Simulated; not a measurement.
# Screened interactions in SrMoO3 (Pm-3m)

How strongly is the local Coulomb interaction screened in SrMoO3 (Pm-3m)?

Calculated with an electronic-structure code; non-magnetic LDA, then constrained RPA, plane waves, PAW.

### Step 1. The structure

The structure is cubic, space group Pm-3m (No. 221). The conventional cell has a = 3.976 Å, b = 3.976 Å, c = 3.976 Å, α = 90.00°, β = 90.00°, γ = 90.00°. Nearest to Sr lie 12 O at 2.81 Å. Nearest to Mo lie 6 O at 1.99 Å. Nearest to O lie 2 Mo at 1.99 Å and 4 Sr at 2.81 Å. Farther neighbours and most contacts between anions are not listed.

 The program's search for lower electronic states was switched off, so nothing shows that the state found is the lowest. The default PAW set here is soft_2. Its files were made with PBE.

### Step 2. LDA bands and orbital weights

This step: DFT, LDA, plane waves, PAW.

input.yaml

```yaml
crystal:
  lattice:
    - [0.0, -3.976, 0.0]
    - [0.0, 0.0, 3.976]
    - [-3.976, 0.0, 0.0]
  atoms:
    - { symbol: Sr, position: [0.0, 0.0, 0.0] }
    - { symbol: Mo, position: [0.5, 0.5, 0.5] }
    - { symbol: O, position: [0.5, 0.5, 0.0] }
    - { symbol: O, position: [0.5, 0.0, 0.5] }
    - { symbol: O, position: [0.0, 0.5, 0.5] }
kpoints:
  mp_grid: { grid: [6, 6, 6] }
  band_path:
    path:
      - [[0.0, 0.0, 0.0], [0.0, 0.5, 0.0], [0.5, 0.5, 0.0], [0.0, 0.0, 0.0], [0.5, 0.5, 0.5], [0.0, 0.5, 0.0]]
      - [[0.5, 0.5, 0.5], [0.5, 0.5, 0.0]]
    npoints: 10
hamiltonian:
  xc: lda
scf:
  occupations: { method: gaussian, width: 0.08 }
  n_extra_bands: 19
  max_iter: 150
  lower_state_search: "off"
output:
  eigenvalues: true
  fatbands: true
  write_density: true
  write_potential: true
  elf: true
  volumetric_format: npy
```

Started as:

```
$ dft run input.yaml --threads 16 --pin off --max-ram 27648MiB --backend cpu --events-out ev --progress --plain --runs-dir out
```

Numbers of over 12 decimals in the logs are rounded to 6 here.

The program printed:

```text
scf.n_extra_bands = 19 over 21 filled bands (N_el = 42.0): the run solves 40 bands
Engine: dft, aarch64-unknown-linux-gnu
Pseudopotentials: kind: paw
Pseudopotential: Sr, paw, valence charge 10, recommended cutoff 420 eV (normal), Sr.paw
Pseudopotential: Mo, paw, valence charge 14, recommended cutoff 420 eV (normal), Mo.paw
Pseudopotential: O, paw, valence charge 6, recommended cutoff 420 eV (normal), O.paw
Functional definition: SPW92
  exchange = slater_x
  correlation = pw_c
Crystal: 5 atoms, lattice volume = 62.855 Å³
Basis set: ecut = 420 eV, 1237 PW (Γ)
Bands: 40, of which v1, the nominal top of the filled ones, is band 21 counted from 1 (20 counted from 0)
Symmetry: 48 space group operations
Space group: Pm-3m (ITA 221), of the structure as read, at distance tolerance 4.0e-5 Å
k-points: 20 of 216
Non-local potential: Sr, projectors of the file, l = 0: 3, l = 1: 2, l = 2: 2
Non-local potential: Mo, projectors of the file, l = 0: 3, l = 1: 2, l = 2: 2, l = 3: 1
Non-local potential: O, projectors of the file, l = 0: 2, l = 1: 2, l = 2: 1
PAW form: soft (Blöchl's): semilocal exchange-correlation on the pseudo side does not see the compensation charge
PAW frozen core: Sr, regenerated for the run's functional, and the local potential with it (the file was generated under x = pbe(κ = 0.804, μ = 0.219515), c = pbe(β = 0.066725))
PAW frozen core: Mo, regenerated for the run's functional, and the local potential with it (the file was generated under x = pbe(κ = 0.804, μ = 0.219515), c = pbe(β = 0.066725))
PAW frozen core: O, regenerated for the run's functional, and the local potential with it (the file was generated under x = pbe(κ = 0.804, μ = 0.219515), c = pbe(β = 0.066725))
PAW one-centre angular grid: Sr, 110 points (default); XC on 64 Gauss nodes
PAW one-centre angular grid: Mo, 590 points (default); XC on 64 Gauss nodes
PAW one-centre angular grid: O, 110 points (default); XC on 64 Gauss nodes
Initial density: superposition of atomic densities (neutral atoms: chi_scale 0, normalization atom), corrected by the library's trained network
Initial wavefunctions: pseudopotential atomic-orbital guess
Functional: x = slater, c = lda
SCF iter   1: F=—  HF=-9958.131426 eV  |F-HF|=—  |Δ(HF+E_count)|=         —  Δρ=1.54e-2  dr2=1.28e-1  ethr=1.77e-3  ⟨swp⟩=8.0  Hψ=4170  notcnv=0  defer=144
preconditioner: auto → Kerker (q_TF=auto, 2.551 Å⁻¹)  [metal: Δε(μ)=0.043 eV  Ē_g=18.705 eV  σ=0.080 eV  W_gap=0.28  n_scr=18 (ndim 8)  ℏωp=26.5 eV  f_vac=0.002  D(μ)=5.29/eV (n_scr^D=80)]
SCF iter   2: F=—  HF=-9958.108365 eV  |F-HF|=—  |Δ(HF+E_count)|=   2.31e-2  Δρ=8.16e-3  dr2=4.24e-2  ethr=3.05e-4  ⟨swp⟩=1.6  Hψ=985  notcnv=0  defer=185
SCF iter   3: F=—  HF=-9958.097511 eV  |F-HF|=—  |Δ(HF+E_count)|=   1.09e-2  Δρ=1.39e-3  dr2=1.04e-3  ethr=1.01e-4  ⟨swp⟩=2.0  Hψ=884  notcnv=0  defer=185
SCF iter   4: F=—  HF=-9958.097238 eV  |F-HF|=—  |Δ(HF+E_count)|=   2.73e-4  Δρ=5.57e-4  dr2=3.63e-4  ethr=2.47e-6  ⟨swp⟩=2.2  Hψ=896  notcnv=0  defer=185
SCF iter   5: F=—  HF=-9958.097129 eV  |F-HF|=—  |Δ(HF+E_count)|=   1.09e-4  Δρ=1.60e-4  dr2=4.69e-5  ethr=8.64e-7  ⟨swp⟩=2.0  Hψ=720  notcnv=0  defer=185
SCF iter   6: F=—  HF=-9958.097106 eV  |F-HF|=—  |Δ(HF+E_count)|=   2.25e-5  Δρ=3.60e-5  dr2=1.06e-6  ethr=1.12e-7  ⟨swp⟩=2.2  Hψ=818  notcnv=0  defer=193
SCF iter   7: F=-9958.097106 eV  HF=-9958.097106 eV  |F-HF|=4.22e-9  |Δ(HF+E_count)|=   2.95e-7  Δρ=5.88e-6  dr2=1.48e-8  ethr=2.38e-10  ⟨swp⟩=10.2  Hψ=4442  notcnv=0
SCF 1 converged in 7 iterations: F = -9958.097106 eV  dr2 = 1.48e-8
  greatest PAW one-centre occupation: 0.999 electrons in one spin orbital (limit 2), on the Mo atom at site 1 (counted from 0), in its partial waves of l = 0
NSCF: frozen V_eff on 62 k-points
SCF converged after 7 iterations
Free energy (F): -9958.097106 eV
Harris-Foulkes:  -9958.097106 eV  (|F-HF|=4.22e-9)
Internal energy: -9958.081959 eV  (E = F + TS)
E sigma→0 (E₀):  -9958.089532 eV
Entropy (-TS):   -0.015147 eV (-3.029 meV/atom)
Fermi energy:    13.628875 eV
--- Per-component energies (eV) ---
  E_band       = -183.557705
  E_kinetic    = 1209.306442
  E_local      = -2663.775455  (includes V_loc(G=0)·N_el)
  E_nonlocal   = 501.838879
  E_hartree    = 869.859485
  E_xc         = -571.912088
  E_vxc        = -670.727303  (∫ρ·V_xc dr)
  E_paw        = -6127.031089  (= ΣΔE_a)
  E_vpaw       = -299.925384  (= ΣTr[D̂ρ^β])
  E_aug_tail   = 0.007559  (compensation charges beyond the density's cutoff)
  E_ewald      = -3177.433408
  E_core_change = 1.057716  (= ΣΔE_core)
  E_smearing   = -0.015147  (= −TS)
  E_closure    = 0.000000  (closes the sum)
  Σ components = -9958.097106   (vs F -9958.097106, Δ=0.00e0)
--- Band table (eV; the first three rows and the last of 20) ---
  k-point 0: bands = [... 17 lower, 9.5897, 9.5897, 9.5897, 11.4880, 11.4880, 11.4880, 15.2609, 15.2609, ... 15 higher]
  k-point 1: bands = [... 17 lower, 8.7946, 9.4552, 9.4552, 11.5363, 12.2876, 12.2876, 15.2663, 15.8603, ... 15 higher]
  k-point 2: bands = [... 17 lower, 8.3741, 9.3439, 9.3439, 11.6373, 13.5665, 13.5665, 15.2732, 16.7441, ... 15 higher]
  k-point 19: bands = [... 17 lower, 10.1050, 10.1050, 10.1050, 15.2626, 15.2626, 15.2626, 16.8677, 16.8677, ... 15 higher]
```

Run time: 1.7 s. Hardware: 16 threads of Arm Neoverse N1, shared host; peak memory 0.49 GiB; 18 s of CPU time.

Reading the cycles: dr2 is the Hartree energy of the density residual (eV), the measure of convergence; HF is the Harris–Foulkes estimate of the energy, which meets the free energy F at convergence.

The electronic bands at the labelled points (eV, zero at the Fermi level):

| point | band 18 | band 19 | band 20 | band 21 | band 22 | band 23 | band 24 | band 25 |
| --- | --- | --- | --- | --- | --- | --- | --- | --- |
| Γ | -4.04 | -4.04 | -4.04 | -2.14 | -2.14 | -2.14 | 1.63 | 1.63 |
| halfway | -5.08 | -4.24 | -4.24 | -2.04 | -0.68 | -0.68 | 1.64 | 2.65 |
| X | -5.42 | -4.32 | -4.32 | -1.94 | 0.55 | 0.55 | 1.65 | 3.64 |
| halfway | -5.05 | -4.85 | -4.16 | -0.59 | 0.56 | 0.77 | 2.58 | 4.15 |
| M | -5.06 | -5.05 | -3.60 | 0.58 | 0.58 | 1.33 | 2.79 | 4.31 |
| halfway | -4.93 | -4.70 | -4.27 | -0.74 | -0.53 | -0.14 | 2.42 | 3.38 |
| Γ | -4.04 | -4.04 | -4.04 | -2.14 | -2.14 | -2.14 | 1.63 | 1.63 |
| halfway | -4.48 | -4.48 | -4.14 | -0.06 | 0.02 | 0.02 | 3.84 | 3.95 |
| R | -3.52 | -3.52 | -3.52 | 1.63 | 1.63 | 1.63 | 3.24 | 3.24 |
| halfway | -4.48 | -4.31 | -4.05 | 0.12 | 0.86 | 0.91 | 4.23 | 4.27 |
| X | -5.42 | -4.32 | -4.32 | -1.94 | 0.55 | 0.55 | 1.65 | 3.64 |
| jump to R | -3.52 | -3.52 | -3.52 | 1.63 | 1.63 | 1.63 | 3.24 | 3.24 |
| halfway | -4.18 | -4.18 | -3.56 | 0.99 | 0.99 | 1.49 | 3.54 | 4.40 |
| M | -5.06 | -5.05 | -3.60 | 0.58 | 0.58 | 1.33 | 2.79 | 4.31 |

Of the projections kept (Mo 4d, O 2p), the largest for each band there; the rest of the weight can lie on other orbitals:

| point | band 18 | band 19 | band 20 | band 21 | band 22 | band 23 | band 24 | band 25 |
| --- | --- | --- | --- | --- | --- | --- | --- | --- |
| Γ | O 2p 0.98 | O 2p 0.98 | O 2p 0.98 | Mo 4d 0.98 | Mo 4d 0.98 | Mo 4d 0.98 | Mo 4d 0.70 | Mo 4d 0.70 |
| X | O 2p 0.93 | O 2p 0.97 | O 2p 0.97 | Mo 4d 1.00 | Mo 4d 0.67 | Mo 4d 0.67 | Mo 4d 0.77 | O 2p 0.07 |
| M | O 2p 0.95 | O 2p 0.95 | O 2p 0.99 | Mo 4d 0.68 | Mo 4d 0.68 | Mo 4d 0.59 | Mo 4d 0.63 | O 2p 0.10 |
| Γ | O 2p 0.98 | O 2p 0.98 | O 2p 0.98 | Mo 4d 0.98 | Mo 4d 0.98 | Mo 4d 0.98 | Mo 4d 0.70 | Mo 4d 0.70 |
| R | O 2p 0.99 | O 2p 0.99 | O 2p 0.99 | Mo 4d 0.61 | Mo 4d 0.61 | Mo 4d 0.61 | - | - |
| X | O 2p 0.93 | O 2p 0.97 | O 2p 0.97 | Mo 4d 1.00 | Mo 4d 0.67 | Mo 4d 0.67 | Mo 4d 0.77 | O 2p 0.07 |

ELF in the ac plane at fractional y = 0.500, with atoms of Mo and O within 0.2 Å of it. It is the smooth field of the valence electrons, not physical close to the nuclei.

Values, 14 rows by 14 columns, each cell a mean:
```
0.02 0.03 0.10 0.38 0.70 0.80 0.68 0.55 0.72 0.79 0.62 0.28 0.06 0.03
0.07 0.05 0.07 0.22 0.52 0.75 0.79 0.78 0.79 0.69 0.44 0.16 0.06 0.06
0.34 0.25 0.13 0.12 0.23 0.38 0.46 0.48 0.44 0.33 0.19 0.11 0.16 0.28
0.68 0.59 0.34 0.15 0.14 0.21 0.26 0.27 0.25 0.19 0.13 0.19 0.44 0.62
0.80 0.78 0.59 0.24 0.23 0.51 0.61 0.61 0.60 0.42 0.19 0.33 0.69 0.79
0.63 0.75 0.73 0.32 0.33 0.70 0.69 0.61 0.72 0.60 0.25 0.44 0.79 0.72
0.32 0.63 0.75 0.34 0.36 0.68 0.54 0.35 0.61 0.61 0.27 0.48 0.78 0.55
0.55 0.72 0.74 0.33 0.34 0.69 0.65 0.54 0.69 0.61 0.26 0.46 0.79 0.68
0.79 0.80 0.66 0.27 0.27 0.61 0.69 0.68 0.70 0.51 0.21 0.38 0.75 0.80
0.74 0.67 0.42 0.18 0.16 0.27 0.34 0.36 0.33 0.23 0.14 0.23 0.52 0.70
0.45 0.34 0.17 0.12 0.18 0.27 0.33 0.34 0.32 0.24 0.15 0.12 0.22 0.38
0.13 0.09 0.08 0.17 0.42 0.66 0.74 0.75 0.73 0.59 0.34 0.13 0.07 0.10
0.03 0.03 0.09 0.34 0.67 0.80 0.72 0.63 0.75 0.78 0.59 0.25 0.05 0.03
0.02 0.03 0.13 0.45 0.74 0.79 0.55 0.32 0.63 0.80 0.68 0.34 0.07 0.02
```
Columns run along a (4.0 Å), rows up along c (4.0 Å). Atoms in or near the plane, at fractional coordinates: Mo at (0.50, 0.50), O at (0.50, 0.00), O at (0.00, 0.50).

Electrostatic potential energy in the ac plane at fractional y = 0.500, with atoms of Mo and O within 0.2 Å of it. With pseudopotentials it is smooth inside the atoms' cores, unlike the true potential.

Ten even steps from '_' (-65 eV) to '@' (15 eV), each cell a mean:
```
@@@@@@@@@@**==--==##@@@@@@@@
@@@@@@@@@@%%**++**@@@@@@@@@@
@@@@@@@@@@@@%%%%%%@@@@@@@@@@
@@@@@@@@@@%%****##%%@@@@@@@@
##%%@@@@##++--::--**%%@@@@##
--++##%%**::______--##%%**==
::--**%%++..______::**%%++--
--==##%%**::______--**%%**==
**##@@@@##==::..::++%%@@%%**
@@@@@@@@%%##**++**##@@@@@@@@
@@@@@@@@@@@@%%%%%%@@@@@@@@@@
@@@@@@@@@@@@##**##@@@@@@@@@@
@@@@@@@@@@##==--++%%@@@@@@@@
@@@@@@@@@@**--::--##@@@@@@@@
```
Columns run along a (4.0 Å; values clipped at the 3rd and 97th percentile), rows up along c (4.0 Å). Atoms in or near the plane, at fractional coordinates: Mo at (0.50, 0.50), O at (0.50, 0.00), O at (0.00, 0.50).

### Step 3. Constrained RPA: Mo t2g, bands v1 to c2, 6×6×6 mesh, medium accuracy

Constrained RPA screens the interaction with every transition except those inside the target bands, which a later many-body model would treat itself.

This step: constrained RPA on LDA, plane waves, PAW.

input.yaml, the sections that differ from step 2:

```yaml
kpoints:
  mp_grid: { grid: [6, 6, 6] }
output:
  crpa:
    kmesh: [6, 6, 6]
    target_bands: [v1, c2]
    projections: [{ species: Mo, l: d, shell: 4, orbitals: [dxz, dyz, dxy] }]
  local_orbitals:
    kmesh: [6, 6, 6]
    orbitals: [{ species: Mo, l: d, shell: 4, orbitals: [dxz, dyz, dxy] }]
    window: { bands: [v1, c2] }
    seedname: lo
# crystal, hamiltonian, scf: as in step 2
```

The program printed:

```text
[...]
Crystal: 5 atoms, lattice volume = 62.855 Å³
Basis set: ecut = 420 eV, 1237 PW (Γ)
Bands: 40, of which v1, the nominal top of the filled ones, is band 21 counted from 1 (20 counted from 0)
Symmetry: 48 space group operations
[...]
k-points: 20 of 216
[...]
SCF iter   1: F=—  HF=-9958.131426 eV  |F-HF|=—  |Δ(HF+E_count)|=         —  Δρ=1.54e-2  dr2=1.28e-1  ethr=1.77e-3  ⟨swp⟩=8.0  Hψ=4170  notcnv=0  defer=144
[...]
SCF iter   7: F=-9958.097106 eV  HF=-9958.097106 eV  |F-HF|=4.20e-9  |Δ(HF+E_count)|=   2.95e-7  Δρ=5.88e-6  dr2=1.48e-8  ethr=2.38e-10  ⟨swp⟩=10.2  Hψ=4412  notcnv=0
SCF 1 converged in 7 iterations: F = -9958.097106 eV  dr2 = 1.48e-8
[...]
NSCF: frozen V_eff on 23 k-points
[...]
cRPA screening: q 1/216
cRPA screening: q 2/216
cRPA screening: q 8/216 (q-point 3)
cRPA screening: q 14/216 (q-point 4)
cRPA screening: q 17/216 (q-point 8)
cRPA screening: q 29/216 (q-point 9)
cRPA screening: q 53/216 (q-point 10)
cRPA screening: q 65/216 (q-point 15)
cRPA screening: q 77/216 (q-point 16)
cRPA screening: q 89/216 (q-point 22)
cRPA screening: q 92/216 (q-point 44)
cRPA screening: q 100/216 (q-point 45)
cRPA screening: q 124/216 (q-point 46)
cRPA screening: q 136/216 (q-point 51)
cRPA screening: q 160/216 (q-point 52)
cRPA screening: q 184/216 (q-point 58)
cRPA screening: q 190/216 (q-point 87)
cRPA screening: q 198/216 (q-point 88)
cRPA screening: q 210/216 (q-point 94)
cRPA screening: q 216/216 (q-point 130)
SCF converged after 7 iterations
Free energy (F): -9958.097106 eV
[...]
Internal energy: -9958.081959 eV  (E = F + TS)
E sigma→0 (E₀):  -9958.089532 eV
Entropy (-TS):   -0.015147 eV (-3.029 meV/atom)
Fermi energy:    13.628875 eV
[...]
--- Band table (eV; the first three rows and the last of 20) ---
  k-point 0: bands = [... 17 lower, 9.5897, 9.5897, 9.5897, 11.4880, 11.4880, 11.4880, 15.2609, 15.2609, ... 15 higher]
  k-point 1: bands = [... 17 lower, 8.7946, 9.4552, 9.4552, 11.5363, 12.2876, 12.2876, 15.2663, 15.8603, ... 15 higher]
  k-point 2: bands = [... 17 lower, 8.3741, 9.3439, 9.3439, 11.6373, 13.5665, 13.5665, 15.2732, 16.7441, ... 15 higher]
  k-point 19: bands = [... 17 lower, 10.1050, 10.1050, 10.1050, 15.2626, 15.2626, 15.2626, 16.8677, 16.8677, ... 15 higher]
--- cRPA (band scheme, projected local orbitals): target bands 21..23 (1-based), 3 Wannier function(s), 6×6×6 mesh, 46 bands' worth read of 51 solved, ecut_chi 136.0 eV, v(q+G=0) probe_charge, pair densities all_electron ---
  bands read: the sum over 46 bands ends inside a degenerate multiplet in 10 slots, whose members it reads at an even weight; the widest, k=0: bands 45 to 47 (counted from 1) at 2/3 each
  χ-basis size per q: N_G = 208..251
  window electrons = 2.0000, filled by tetrahedron_uncorrected; constrained ε̄⁻¹(q = 0, 0) head = 0.206918; min gauge Gram eig = 0.5937
  Kanamori averages over each shell's own Wannier functions (sites counted from 0, functions from 1):
    Site 1, 4D, 3 of 5 d orbitals (Wannier functions 1, 2, 3; wannier90's mr 2, 3, 5):
      screened: U = 3.0082 eV, U' = 2.4036 eV, J = 0.2897 eV
      screened, to within: U = 3.7e-3 eV, U' = 3.7e-3 eV, J = 4.4e-4 eV
      bare: V = 11.5539 eV, V' = 10.6537 eV, J = 0.4033 eV
  Hermiticity witness max|P − P†| over intra, direct and exchange elements: 7.11e-15 eV (screened), 2.60e-20 eV (bare)
  Reality witness max|Im| over intra, direct and exchange elements: 7.53e-19 eV (screened), 2.92e-19 eV (bare)
```

The job ended after 67 s (16 threads; peak memory 0.99 GiB).

Numbers from this step:

- U: 3.008 eV
- U prime (inter-orbital): 2.404 eV
- J: 0.2897 eV
- bare V: 11.55 eV
- bare J: 0.4033 eV
- stated bound on U: 0.003608 eV
- U over bare V: 0.2604
- electrons in the window: 2.000
- head of the constrained inverse dielectric matrix: 0.2069
- least eigenvalue of the projection's overlap: 0.5937
- target functions: 3
- bands in the sums: 46
- r.m.s. miss of the model bands: 0.003815 eV
- width of the target bands: 3.775 eV
- weight of the projected orbitals in the window: 0.7203

On the Mo t2g shell, screening brings the on-site interaction from 11.6 eV down to U = 3.01 eV.

Kanamori averages over each shell's functions. Crpa shells, by row:

| site | element | shell | orbitals | U (eV) | U' (eV) | J (eV) | bare V (eV) | bare V' (eV) | bare J (eV) | bound on U (eV) |
| --- | --- | --- | --- | --- | --- | --- | --- | --- | --- | --- |
| 2 | Mo | 4D | 3 | 3.008 | 2.404 | 0.2897 | 11.55 | 10.65 | 0.4033 | 0.003608 |

Density-density elements U_iijj, eV. U matrix, by row:

| orbital | Mo2 dxz | Mo2 dyz | Mo2 dxy |
| --- | --- | --- | --- |
| Mo2 dxz | 3.008 | 2.404 | 2.404 |
| Mo2 dyz | 2.404 | 3.008 | 2.404 |
| Mo2 dxy | 2.404 | 2.404 | 3.008 |

Exchange elements U_ijji, eV. J matrix, by row:

| orbital | Mo2 dxz | Mo2 dyz | Mo2 dxy |
| --- | --- | --- | --- |
| Mo2 dxz | - | 0.29 | 0.29 |
| Mo2 dyz | 0.29 | - | 0.29 |
| Mo2 dxy | 0.29 | 0.29 | - |

Projected local orbitals of the target window. The electronic bands at the labelled points (eV, zero at the Fermi level; # counts the bands kept):

| point | #1 | #2 | #3 |
| --- | --- | --- | --- |
| Γ | -2.14 | -2.14 | -2.14 |
| halfway | -2.04 | -0.67 | -0.67 |
| X | -1.94 | 0.55 | 0.55 |
| halfway | -0.58 | 0.56 | 0.77 |
| M | 0.58 | 0.58 | 1.33 |
| halfway | -0.74 | -0.52 | -0.15 |
| Γ | -2.14 | -2.14 | -2.14 |
| halfway | -0.07 | 0.01 | 0.01 |
| R | 1.63 | 1.63 | 1.63 |
| halfway | 0.11 | 0.86 | 0.91 |
| X | -1.94 | 0.55 | 0.55 |
| jump to R | 1.63 | 1.63 | 1.63 |
| halfway | 0.99 | 0.99 | 1.49 |
| M | 0.58 | 0.58 | 1.33 |

The same for Kohn-Sham, solved directly:

| point | #1 | #2 | #3 |
| --- | --- | --- | --- |
| Γ | -2.14 | -2.14 | -2.14 |
| X | -1.94 | 0.55 | 0.55 |
| M | 0.58 | 0.58 | 1.33 |
| Γ | -2.14 | -2.14 | -2.14 |
| R | 1.63 | 1.63 | 1.63 |
| X | -1.94 | 0.55 | 0.55 |
| R | 1.63 | 1.63 | 1.63 |
| M | 0.58 | 0.58 | 1.33 |

The first set of electronic bands as a text plot (rows in eV):

```
    1.6 |                                    ****         ****
    1.4 |              *                         *         *  ***
    1.2 |             * *                   *     *
    1.1 |            *   *                         *        *
    0.9 |           *                      *      * *        *
    0.8 |                 *                          *        *
    0.6 |       ********                           *  ****     **
    0.5 |      *        **               **
    0.3 |             *  * **
    0.1 |            *    *                         *
    0.0 |     *           *             *
   -0.2 |           *      ***
   -0.3 |    *             **                        *
   -0.5 |                    *         *
   -0.6 |   *                 *        *
   -0.8 |                    *
   -1.0 |          *          *      **               *
   -1.1 |                     **     **
   -1.3 |         *
   -1.4 |  *                   *                       *
   -1.6 |                      **   *
   -1.7 | *                     *                       *
   -1.9 |     ****              ** *                     *
   -2.1 |*****                   ***
         Γ      X      M          Γ            R        X|R     M
```

Onsite levels, by row:

| orbital | level less Fermi level (eV) |
| --- | --- |
| Mo2 dxz | 0.0946 |
| Mo2 dyz | 0.0946 |
| Mo2 dxy | 0.0946 |

Largest distinct elements between sites. Hoppings, by row:

| from | to | cell | distance (Å) | t (eV) |
| --- | --- | --- | --- | --- |
| Mo2 dxy | Mo2 dxy | 1 0 0 | 3.976 | -0.4058 |
| Mo2 dyz | Mo2 dyz | 1 -1 0 | 5.623 | -0.1032 |
| Mo2 dyz | Mo2 dyz | 0 0 1 | 3.976 | -0.0443 |
| Mo2 dxy | Mo2 dxy | 0 0 2 | 7.952 | 0.0201 |
| Mo2 dyz | Mo2 dyz | -1 2 0 | 8.891 | -0.0141 |
| Mo2 dyz | Mo2 dxy | 0 -1 1 | 5.623 | 0.0113 |
| Mo2 dyz | Mo2 dyz | -2 2 0 | 11.25 | -0.008 |
| Mo2 dxz | Mo2 dxz | -1 1 1 | 6.887 | -0.0062 |
| Mo2 dxz | Mo2 dyz | -1 -1 1 | 6.887 | -0.0054 |
| Mo2 dxy | Mo2 dxy | 1 -1 0 | 5.623 | 0.0048 |
| Mo2 dxy | Mo2 dxy | -2 1 0 | 8.891 | 0.0037 |
| Mo2 dxz | Mo2 dxz | 0 0 -3 | 11.93 | -0.0029 |

(Part 1 of 2 ends here.)

[Paths, hosts, dates, memory and timing lines, banners, echoed tables and standing remarks are left out of the program output.]

[Logs are printed without paths, hosts, clocks, repeated set-up lines and the standing remarks that a program may print on its own settings, such as how far it seeks lower states.]

[Runs of the session that timed out or met a known fault of the program may be left out.]

[Hosts, paths, dates, database ids (printed as entryN), source tags and the programs' standing remarks are cut or masked in the printed files.]
